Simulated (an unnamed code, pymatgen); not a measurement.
## AlSi: calculated diffraction lines

Space group P6/mmm (no. 191), a = 5.3807 Å, c = 4.2943 Å.

| site | atom | x | y | z |
| --- | --- | --- | --- | --- |
| 1a | Si | 0 | 0 | 0 |
| 2d | Si | 2/3 | 1/3 | 1/2 |
| 3f | Al | 0 | 1/2 | 0 |

A made-up structure: cell and coordinates come from a PBE relaxation of a made-up starting structure.

Predict the lines for X-rays of λ = 0.1173 Å, 0° to 7° (the 25 strongest lines), with no thermal factor.

| 2θ (°) | d (Å) | I | hkl |
| --- | --- | --- | --- |
| 1.442 | 4.6598 | 16.8 | 100 |
| 1.565 | 4.2943 | 16.8 | 001 |
| 2.128 | 3.1579 | 16.0 | 101 |
| 2.498 | 2.6904 | 19.2 | 110 |
| 2.885 | 2.3299 | 24.7 | 200 |
| 2.948 | 2.2799 | 21.8 | 111 |
| 3.130 | 2.1472 | 27.7 | 002 |
| 3.282 | 2.0479 | 100.0 | 201 |
| 3.447 | 1.9501 | 3.4 | 102 |
| 4.006 | 1.6782 | 10.1 | 112 |
| 4.125 | 1.6295 | 4.8 | 211 |
| 4.258 | 1.5789 | 16.7 | 202 |
| 4.328 | 1.5533 | 4.0 | 300 |
| 4.602 | 1.4607 | 6.2 | 301 |
| 4.998 | 1.3452 | 22.0 | 220 |
| 5.237 | 1.2837 | 3.8 | 221 |
| 5.320 | 1.2637 | 4.0 | 113 |
| 5.342 | 1.2585 | 4.5 | 302 |
| 5.513 | 1.2196 | 22.3 | 203 |
| 5.898 | 1.1399 | 26.0 | 222 |
| 5.980 | 1.1243 | 17.0 | 401 |
| 6.263 | 1.0736 | 3.5 | 004 |
| 6.567 | 1.0240 | 4.0 | 402 |
| 6.796 | 0.9895 | 3.5 | 411 |
| 6.897 | 0.9750 | 3.3 | 204 |

The strongest lines are 201 at 3.28°, 002 at 3.13° and 222 at 5.90°. Calculated with pymatgen: kinematic powder X-ray diffraction, neutral independent atoms without anomalous dispersion, Lorentz-polarisation factor of an unpolarised beam without monochromator.

Intensity goes as |F|² × multiplicity × Lorentz-polarisation factor, with F = Σ f exp(−B s²) × Σ exp 2πi(hx + ky + lz) over the elements, s = sin θ/λ (f in electrons):

| hkl | s (Å⁻¹) | Si: f·T × phase sum | Al: f·T × phase sum | abs F | m | LP | I |
| --- | --- | --- | --- | --- | --- | --- | --- |
| 201 | 0.244 | 8.93 × (2.00) | 8.51 × (3.00) | 43.4 | 12 | 2435.8 | 100.0 |
| 301 | 0.342 | 7.77 × (-1.00) | 7.42 × (-1.00) | 15.2 | 12 | 1237.7 | 6.2 |
| 211 | 0.307 | 8.13 × (2.00) | 7.78 × (-1.00) | 8.5 | 24 | 1541.1 | 4.8 |

For 201, |F| is 83 % of what all atoms in phase would give; for 211 it is 18 %.

Q: Which lines appear with neutrons of λ = 1 Å between 0° and 60°, and how strong are they (the 25 strongest lines; isotropic B of 1.22 Å² (Si) and 1.45 Å² (Al))?

| 2θ (°) | d (Å) | I | hkl |
| --- | --- | --- | --- |
| 12.319 | 4.6598 | 9.8 | 100 |
| 13.373 | 4.2943 | 8.9 | 001 |
| 18.220 | 3.1579 | 17.6 | 101 |
| 21.421 | 2.6904 | 21.5 | 110 |
| 24.784 | 2.3299 | 20.3 | 200 |
| 25.337 | 2.2799 | 21.1 | 111 |
| 26.932 | 2.1472 | 27.8 | 002 |
| 28.263 | 2.0479 | 100.0 | 201 |
| 34.667 | 1.6782 | 15.3 | 112 |
| 35.738 | 1.6295 | 8.4 | 211 |
| 36.923 | 1.5789 | 16.4 | 202 |
| 37.556 | 1.5533 | 6.4 | 300 |
| 40.035 | 1.4607 | 7.5 | 301 |
| 43.641 | 1.3452 | 27.4 | 220 |
| 46.615 | 1.2637 | 5.2 | 113 |
| 46.819 | 1.2585 | 7.6 | 302 |
| 47.659 | 1.2376 | 4.3 | 311 |
| 48.404 | 1.2196 | 28.2 | 203 |
| 50.834 | 1.1650 | 3.7 | 400 |
| 52.031 | 1.1399 | 35.3 | 222 |
| 52.810 | 1.1243 | 22.5 | 401 |
| 53.502 | 1.1108 | 3.3 | 213 |
| 55.515 | 1.0736 | 5.0 | 004 |
| 58.458 | 1.0240 | 5.0 | 402 |
| 58.906 | 1.0169 | 4.3 | 410 |

The strongest lines are 201 at 28.26°, 222 at 52.03° and 203 at 48.40°. Calculated with pymatgen: kinematic powder neutron diffraction, constant wavelength, bound coherent scattering lengths of natural elements, Lorentz factor 1/(sin² θ cos θ), nuclear scattering alone.

Intensity goes as |F|² × multiplicity × Lorentz factor, with F = Σ b exp(−B s²) × Σ exp 2πi(hx + ky + lz) over the elements, s = sin θ/λ (b in fm):

| hkl | s (Å⁻¹) | Si: b·T × phase sum | Al: b·T × phase sum | abs F | m | L | I |
| --- | --- | --- | --- | --- | --- | --- | --- |
| 201 | 0.244 | 3.86 × (2.00) | 3.16 × (3.00) | 17.2 | 12 | 17.3 | 100.0 |
| 112 | 0.298 | 3.72 × (3.00) | 3.03 × (-1.00) | 8.1 | 12 | 11.8 | 15.3 |
| 001 | 0.116 | 4.08 × (-1.00) | 3.38 × (3.00) | 6.1 | 2 | 74.3 | 8.9 |

For 201, |F| is 82 % of what all atoms in phase would give; for 001 it is 27 %.

Scattering powers: Si Z = 14, b = 4.1491 fm and Al Z = 13, b = 3.449 fm.

Run times and hardware (AlSi), all on 4 threads of Arm Neoverse V1, shared host:

| program | run | level | atoms | k-mesh | cutoff | wall time |
| --- | --- | --- | --- | --- | --- | --- |
| pymatgen | X-ray powder pattern | – | – | – | – | 1.4 s |
| pymatgen | neutron powder pattern | – | – | – | – | 1.4 s |
| unnamed code | cell relaxation | PBE | 6 | 6×6×7 | 420 eV | 6 s |

[A formula made up here can match a known compound.]
